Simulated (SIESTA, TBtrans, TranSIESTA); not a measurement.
# Transport through 4 layers of Rh in Fe(100), on the host's in-plane sites, part 3 of 4

How much does the conductance of 4 layers of Rh in Fe(100), on the host's in-plane sites change when one lead's moments are turned? The current runs along the third cell vector; the first and last atoms are layers of the leads.

SIESTA 5.4.2, TranSIESTA 5.4.2 and TBtrans 5.4.2; PBE, numerical atomic orbitals (SZP), PseudoDojo norm-conserving files converted to PSML; Green functions with half-infinite leads (the session's first sound run).

So far. Step 2 (One principal layer of the lead): SIESTA lists orbital radii in bohr. The longest on the lead's atoms, 6.58 bohr, is 3.48 Å, so two such orbitals overlap up to 6.96 Å; the nearest atoms of layers two apart are 10.11 Å apart. The projectors of the pseudopotentials let the Hamiltonian reach a little farther than the overlap. Step 3 (Self-consistent junction, 0 V, case parallel): The open region is not held to a fixed charge; it ends 6.8e-4 electron under neutrality, which is small.

## 4. T(E) at 0 V, case parallel

This step: PBE, numerical atomic orbitals (SZP), PseudoDojo norm-conserving files converted to PSML; open system by non-equilibrium Green functions (TBtrans 5.4.2).

With the Hamiltonian fixed, the transmission follows on an energy grid along the real axis; no further self-consistency is needed.

TBT.fdf reads:

```
TS.Voltage 0 eV
%block TBT.k
  18 0 0 0.0
  0 18 0 0.0
  0 0 1 0.0
%endblock TBT.k
%block TBT.Contour.line
  from -1.02 eV to 1.02 eV
  delta 0.04 eV
  method mid-rule
%endblock TBT.Contour.line
TBT.T.Bulk true
TBT.DOS.Gf true
TBT.T.Eig 0
TBT.Elecs.Eta 0.0001 eV
%include DEV.fdf
```

Launch:

```console
$ OMP_NUM_THREADS=1 mpirun -n 4 tbtrans TBT.fdf > parallel.tbt0.out
```

The log of the run:

```text
[set-up: chosen lines alone; mixer, timer, moment and ruler lines and repeats of a warning are left out throughout]
                           *  WELCOME TO TBtrans  *
reinit: Reading from file TBT.fdf
reinit: System Label: DEV
tbt: Number of transport k-points = 164
tbt: Electronic temperature (reference)             =  300.0000 K
tbt: No applied bias
tbt:           >> Electrodes <<
tbt: >> Left
tbt:   Chemical shift                               =    0.000000 eV
tbt:   Electronic temperature                       =  300.000000 K
tbt:   Electrode self-energy imaginary Eta          =  0.1000E-03 eV
tbt: >> Right
tbt:   Chemical shift                               =    0.000000 eV
tbt:   Electronic temperature                       =  300.000000 K
tbt:   Electrode self-energy imaginary Eta          =  0.1000E-03 eV
ts:              >> TBtrans contour <<
 Left principal cell is perfect!
 Right principal cell is perfect!
Region (8): [A]-device
  [ 7 -- 14 ]
  [ 1 -- 6 ]
  [ 7 -- 10 ]
  [ 15 -- 20 ]
  [ 11 -- 14 ]
Region (3): [TRI] device region
tbt: [memory] sum of electrode and sparse: 6.332 MB
tbt: Estimated file size of DEV.TBT_UP.nc: 8.401 MB
[...]
Currents (ensure entire Fermi function window):
Left -> Right, V [V] / I [A]:  0.00000     V /  0.00000     A
Left -> Right, V [V] / P [W]:  0.00000     V /  0.00000     W
[...]
tbt: Estimated file size of DEV.TBT_DN.nc: 8.401 MB
[...]
Currents (ensure entire Fermi function window):
Left -> Right, V [V] / I [A]:  0.00000     V /  0.00000     A
Left -> Right, V [V] / P [W]:  0.00000     V /  0.00000     W
```

Elapsed: 3.4 min, on 4 MPI ranks of Arm Neoverse V1, shared host; peak memory 0.26 GiB.

This step gave:

- transmission of spin up: 1.046
- transmission of spin down: 0.2645
- open channels, spin up: 2.047
- open channels, spin down: 0.6721
- conductance: 0.6525 G₀
- conductance per area: 6.31e14 S/m²
- thermopower: 11.08 μV/K

Each spin. Transmission against energy, zero at the Fermi level:

```
energy (eV)     up   down
     -1.000  0.916  0.629
     -0.920  0.987  0.646
     -0.800   1.19  0.606
     -0.720   1.19  0.526
     -0.600   1.18  0.522
     -0.520   1.26  0.472
     -0.440   1.33  0.419
     -0.320   1.27  0.330
     -0.280   1.32  0.313
     -0.240   1.31  0.323
     -0.160   1.26  0.277
     -0.040   1.14  0.264
      0.000   1.05  0.264
      0.040  0.954  0.249
      0.160  0.837  0.256
      0.240  0.708  0.301
      0.320  0.661  0.282
      0.440  0.654  0.231
      0.520  0.692  0.285
      0.600  0.729  0.258
      0.720  0.780  0.293
      0.800  0.792  0.294
      0.920  0.809  0.348
      1.000  0.814  0.406
```

At the mean Fermi level; k in fractions of b1, b2. Transmission by k, spin up, the first 40 of 164 rows:

```
      k1       k2    weight        t
 -0.4444        0  0.006173     1.44
 -0.3889        0  0.006173    1.326
 -0.3333        0  0.006173   0.6538
 -0.2778        0  0.006173    1.321
 -0.2222        0  0.006173    1.249
 -0.1667        0  0.006173   0.9829
 -0.1111        0  0.006173     1.78
-0.05556        0  0.006173    1.302
       0        0  0.003086    1.277
     0.5        0  0.003086   0.6477
 -0.4444  0.05556  0.006173    1.271
 -0.3889  0.05556  0.006173    1.212
 -0.3333  0.05556  0.006173   0.5016
 -0.2778  0.05556  0.006173    1.233
 -0.2222  0.05556  0.006173    1.137
 -0.1667  0.05556  0.006173    1.759
 -0.1111  0.05556  0.006173    1.723
-0.05556  0.05556  0.006173    1.352
       0  0.05556  0.006173    1.302
 0.05556  0.05556  0.006173    1.352
  0.1111  0.05556  0.006173    1.723
  0.1667  0.05556  0.006173    1.759
  0.2222  0.05556  0.006173    1.137
  0.2778  0.05556  0.006173    1.233
  0.3333  0.05556  0.006173   0.5016
  0.3889  0.05556  0.006173    1.212
  0.4444  0.05556  0.006173    1.271
     0.5  0.05556  0.006173  2.06e-7
 -0.4444   0.1111  0.006173   0.8888
 -0.3889   0.1111  0.006173   0.9121
 -0.3333   0.1111  0.006173   0.8262
 -0.2778   0.1111  0.006173   0.8569
 -0.2222   0.1111  0.006173   0.7759
 -0.1667   0.1111  0.006173    1.136
 -0.1111   0.1111  0.006173    1.339
-0.05556   0.1111  0.006173    1.723
       0   0.1111  0.006173     1.78
 0.05556   0.1111  0.006173    1.723
  0.1111   0.1111  0.006173    1.339
  0.1667   0.1111  0.006173    1.136
```

Mulliken DOS an atom, spin up over height of the atomic layer and energy from the Fermi level.

Ten even steps from '0' (0.09 states/eV) to '9' (2.32 states/eV), each cell a mean:
```
00000000
00000000
00000000
00000000
00133100
00122100
00122100
00122100
11233211
10233201
10233201
21222212
21233212
21222212
21222212
64555546
21333312
21222212
63444436
41322314
51222215
92322329
```
Columns: height of the atomic layer (Å) from 9.20 to 20.5 (not evenly spaced); rows upwards: energy from the Fermi level (eV) from -1 to 1.

At the mean Fermi level; k in fractions of b1, b2. Transmission by k, spin down, the first 40 of 164 rows:

```
      k1       k2    weight         t
 -0.4444        0  0.006173    0.3257
 -0.3889        0  0.006173    0.3044
 -0.3333        0  0.006173     0.331
 -0.2778        0  0.006173    0.1991
 -0.2222        0  0.006173     1.241
 -0.1667        0  0.006173     1.409
 -0.1111        0  0.006173     1.733
-0.05556        0  0.006173     1.827
       0        0  0.003086     2.316
     0.5        0  0.003086   0.03209
 -0.4444  0.05556  0.006173  0.001374
 -0.3889  0.05556  0.006173    0.3378
 -0.3333  0.05556  0.006173    0.7436
 -0.2778  0.05556  0.006173    0.9985
 -0.2222  0.05556  0.006173     1.052
 -0.1667  0.05556  0.006173    0.8237
 -0.1111  0.05556  0.006173     1.342
-0.05556  0.05556  0.006173     1.131
       0  0.05556  0.006173     1.827
 0.05556  0.05556  0.006173     1.131
  0.1111  0.05556  0.006173     1.342
  0.1667  0.05556  0.006173    0.8237
  0.2222  0.05556  0.006173     1.052
  0.2778  0.05556  0.006173    0.9985
  0.3333  0.05556  0.006173    0.7436
  0.3889  0.05556  0.006173    0.3378
  0.4444  0.05556  0.006173  0.001374
     0.5  0.05556  0.006173   1.06e-7
 -0.4444   0.1111  0.006173   5.08e-9
 -0.3889   0.1111  0.006173  0.003181
 -0.3333   0.1111  0.006173   0.08636
 -0.2778   0.1111  0.006173   0.00902
 -0.2222   0.1111  0.006173   0.01665
 -0.1667   0.1111  0.006173    0.3717
 -0.1111   0.1111  0.006173    0.3156
-0.05556   0.1111  0.006173     1.342
       0   0.1111  0.006173     1.733
 0.05556   0.1111  0.006173     1.342
  0.1111   0.1111  0.006173    0.3156
  0.1667   0.1111  0.006173    0.3717
```

Mulliken DOS an atom, spin down over height of the atomic layer and energy from the Fermi level.

Ten even steps from '_' (0.16 states/eV) to '@' (0.95 states/eV), each cell a mean:
```
++@@..____..@@++
==@@--....--@@==
::%%::....::%%::
..==..____..==..
__--..____..--__
__--........--__
__--..____..--__
__--..____..--__
__::__....__::__
__::__::::__::__
__::__::::__::__
__::__::::__::__
..::..====..::..
::::__++++__::::
::::__----__::::
==--..----..--==
##==::++++::==##
##==..++++..==##
%%==::####::==%%
%%++::++++::++%%
@@++--####--++@@
@@++::====::++@@
```
Columns: height of the atomic layer (Å) from 9.20 to 20.5 (not evenly spaced); rows upwards: energy from the Fermi level (eV) from -1 to 1.

Each spin. Table of open channels of the lead by energy, zero at the Fermi level:

```
energy (eV)    up   down
     -1.000  2.45   2.54
     -0.920  2.83   2.61
     -0.880  2.83   2.54
     -0.800  2.58   2.39
     -0.720  2.47   2.28
     -0.640  2.32   2.01
     -0.600  2.37   1.91
     -0.520  2.37   1.76
     -0.440  2.21   1.28
     -0.360  2.18   1.03
     -0.320  2.26  0.931
     -0.240  2.23  0.869
     -0.160  2.10  0.807
     -0.120  2.15  0.734
     -0.040  2.10  0.660
      0.000  2.05  0.672
      0.040  2.07  0.678
      0.120  1.95  0.666
      0.160  1.90  0.691
      0.240  1.58  0.777
      0.320  1.29  0.777
      0.360  1.22  0.802
      0.440  1.14  0.845
      0.520  1.10  0.974
      0.600  1.11   1.02
      0.640  1.11   1.07
      0.720  1.12   1.18
      0.800  1.14   1.43
      0.880  1.17   1.69
      0.920  1.17   1.82
      1.000  1.19   2.01
```

Each spin; device region. Density of states against energy, zero at the Fermi level; read off at these points; values in states/eV:

```
energy (eV)    up  down
     -1.000  6.33  4.56
     -0.960  12.2  5.11
     -0.920  7.17  5.13
     -0.800  5.33  4.72
     -0.720  4.92  4.52
     -0.680  14.6  5.85
     -0.600  5.14  3.99
     -0.520  5.34  3.80
     -0.440  5.50  3.26
     -0.400  18.5  3.04
     -0.320  4.90  2.45
     -0.240  4.98  2.79
     -0.160  4.29  2.77
     -0.040  4.30  2.37
      0.000  5.29  1.82
      0.040  4.56  2.12
      0.160  6.30  2.26
      0.240  6.61  2.42
      0.320  2.97  2.31
      0.440  1.91  2.04
      0.520  2.37  3.03
      0.600  3.70  2.21
      0.720  1.10  2.33
      0.800  1.08  4.32
      0.920  1.06  3.63
      1.000  1.04  4.30
```

The conductance is 0.653 G0. By hand: With G0 = 2e²/h = 77.48 µS, G = 0.653 × 77.48 µS = 50.6 µS, a resistance of 19.8 kΩ a cell. Mott's formula S = −(π²k²T/3e) d ln T/dE has the factor 7.33 µV/K × eV at 300 K; T(−0.05 eV) = 1.418 and T(+0.05 eV) = 1.188 give a slope of -1.77 per eV and S ≈ 13.0 µV/K, against 11.1 from the full integral. Per area that is a resistance of 0.00158 Ω µm².

## 5. The second electrode, moments turned, case antiparallel

This step: PBE, numerical atomic orbitals (SZP), PseudoDojo norm-conserving files converted to PSML; periodic bulk run (SIESTA 5.4.2).

System of this step: principal layer of the right lead, moments turned. The cell holds 6 atoms: 6 Fe. Its edges and angles: a = 2.830 Å, b = 2.830 Å, c = 8.490 Å, α = 90.0°, β = 90.0°, γ = 90.0°. The structure's axis is c.

With opposed moments the two leads differ, so the upper one needs an electrode run of its own, started with the moments turned.

ELECR.fdf reads:

```
SystemLabel ELECR
NumberOfAtoms 6
NumberOfSpecies 2
%block ChemicalSpeciesLabel
  1 26 Fe
  2 45 Rh
%endblock ChemicalSpeciesLabel
LatticeConstant 1.0 Ang
%block LatticeVectors
  2.830000 0.000000 0.000000
  0.000000 2.830000 0.000000
  0.000000 0.000000 8.490000
%endblock LatticeVectors
AtomicCoordinatesFormat Ang
%block AtomicCoordinatesAndAtomicSpecies
  0.000000 0.000000 0.707500 1
  1.415000 1.415000 2.122500 1
  0.000000 0.000000 3.537500 1
  1.415000 1.415000 4.952500 1
  0.000000 0.000000 6.367500 1
  1.415000 1.415000 7.782500 1
%endblock AtomicCoordinatesAndAtomicSpecies
%block DM.InitSpin
  1 -2.50
  2 -2.50
  3 -2.50
  4 -2.50
  5 -2.50
  6 -2.50
%endblock DM.InitSpin
XC.Functional GGA
XC.Authors PBE
PAO.BasisSize SZP
PAO.EnergyShift 0.01 Ry
PAO.SplitNorm 0.15
Mesh.Cutoff 300 Ry
ElectronicTemperature 300 K
Spin polarized
MaxSCFIterations 200
SCF.MustConverge true
SCF.DM.Tolerance 0.0001
SCF.H.Tolerance 0.001 eV
SCF.Mixer.Method Pulay
SCF.Mixer.Weight 0.05
SCF.Mixer.History 10
WriteMullikenPop 1
%block kgrid.MonkhorstPack
  10 0 0 0.0
  0 10 0 0.0
  0 0 12 0.0
%endblock kgrid.MonkhorstPack
Diag.ParallelOverK true
TS.HS.Save true
TS.DE.Save true
```

Launch:

```console
$ OMP_NUM_THREADS=1 mpirun -n 4 siesta ELECR.fdf > antiparallel.lead2.out
```

The log of the run:

```text
[set-up: chosen lines alone; mixer, timer, moment and ruler lines and repeats of a warning are left out throughout]
                           *  WELCOME TO SIESTA  *
reinit: Reading from file ELECR.fdf
reinit: System Label: ELECR
Semicore shell(s) with  8 electrons included in the valence for Fe
Semicore shell(s) with  8 electrons included in the valence for Rh
# WARNING: This information might be incomplete!
siesta: System type = bulk
initatomlists: Number of atoms, orbitals, and projectors:      6    78   108
redata: Spin configuration                          = collinear
redata: Mesh Cutoff                                 =   300.0000 Ry
redata: Max. number of SCF Iter                     =      200
Total number of electrons:    96.000000
siesta: k-grid: Number of k-points = 660
Attempting to read DM from file... Failed...
InitMesh: MESH = 30 x 30 x 90 = 81000
InitMesh: Mesh cutoff (required, used) =   300.000   310.579 Ry
[...]
iscf     Eharris(eV)        E_KS(eV)     FreeEng(eV)     dDmax    Ef(eV) dHmax(eV)
   scf:    1   -20419.090924   -20449.811251   -20449.823120  0.896636 -2.152376  6.772622
   scf:    2   -20451.669290   -20450.753535   -20450.765372  0.015011 -2.371449  6.086415
   scf:    3   -20456.165878   -20454.709332   -20454.722954  0.114936 -4.292566  0.349335
   scf:    4   -20454.660413   -20454.685937   -20454.699814  0.002673 -4.338541  0.462130
   scf:    5   -20454.861931   -20454.778196   -20454.790632  0.020664 -4.174720  0.087600
   scf:    6   -20454.766996   -20454.773615   -20454.786085  0.004013 -4.122147  0.178266
   scf:    7   -20454.784018   -20454.779689   -20454.792180  0.005648 -4.169346  0.019941
   scf:    8   -20454.779708   -20454.779745   -20454.792201  0.000664 -4.159598  0.032941
   scf:    9   -20454.780692   -20454.780166   -20454.792570  0.001902 -4.159642  0.013334
   scf:   10   -20454.780093   -20454.780135   -20454.792527  0.000218 -4.156030  0.023987
   scf:   11   -20454.780173   -20454.780168   -20454.792576  0.000295 -4.161417  0.007571
   scf:   12   -20454.780281   -20454.780212   -20454.792615  0.001040 -4.159159  0.005643
   scf:   13   -20454.780208   -20454.780211   -20454.792619  0.000081 -4.160729  0.000404
SCF Convergence by DM+H criterion
max |DM_out - DM_in|         :     0.0000807984
max |H_out - H_in|      (eV) :     0.0004036693
SCF cycle converged after 13 iterations
[...]
siesta: E_KS(eV) =           -20454.7802
[...]
Max    0.000000    constrained
[...]
siesta: Final energy (eV):
siesta:  Band Struct. =   -3445.798962
siesta:       Kinetic =    9469.962287
siesta:       Hartree =    5050.785949
siesta:         Edftu =       0.000000
siesta:       Eso     =       0.000000
siesta:    Ext. field =       0.000000
siesta:         Exch. =   -2753.308846
siesta:         Corr. =    -157.732178
siesta:     Bulk bias =       0.000000
siesta:   Exch.-corr. =   -2911.041024
siesta:  Ion-electron =  -20092.945473
siesta:       Ion-ion =  -11971.541950
siesta:       Ekinion =       0.000000
siesta: D3 dispersion =       0.000000
siesta:         Total =  -20454.780211
siesta:         Fermi =      -4.160729
[...]
WARNING: BASIS_ENTHALPY and BASIS_HARRIS_ENTHALPY files are deprecated. They will be removed in future releases.
[...]
Mulliken Atomic Populations:
Atom #   charge [q] valence [e]      Sz [e]  Species
     1     0.000000   16.000000   -2.143884  Fe
     2     0.000000   16.000000   -2.143884  Fe
     3     0.000000   16.000000   -2.143884  Fe
     4    -0.000000   16.000000   -2.143884  Fe
     5    -0.000000   16.000000   -2.143884  Fe
     6    -0.000000   16.000000   -2.143884  Fe
-------------------------------------------
 Total    -0.000000              -12.863305
[...]
Job completed
Job completed
```

Run time: 34 s. Hardware: 4 MPI ranks; peak memory 0.72 GiB.

This step gave:

| Quantity | Value |
| --- | --- |
| orbitals | 78 |

Mulliken moment by atom:

```
atom  Mulliken moment (μB)
 Fe1                 -2.14
 Fe2                 -2.14
 Fe3                 -2.14
 Fe4                 -2.14
 Fe5                 -2.14
 Fe6                 -2.14
```

(Part 3 of 4 ends here.)

[Logs are printed without paths, hosts, clocks, repeated set-up lines and the standing remarks that a program may print on its own settings, such as how far it seeks lower states.]

[Hosts, paths, dates, database ids (printed as entryN), source tags and the programs' standing remarks are cut or masked in the printed files.]

[The hand estimate by Mott's formula is printed only where it lies within 25 % of the full integral.]
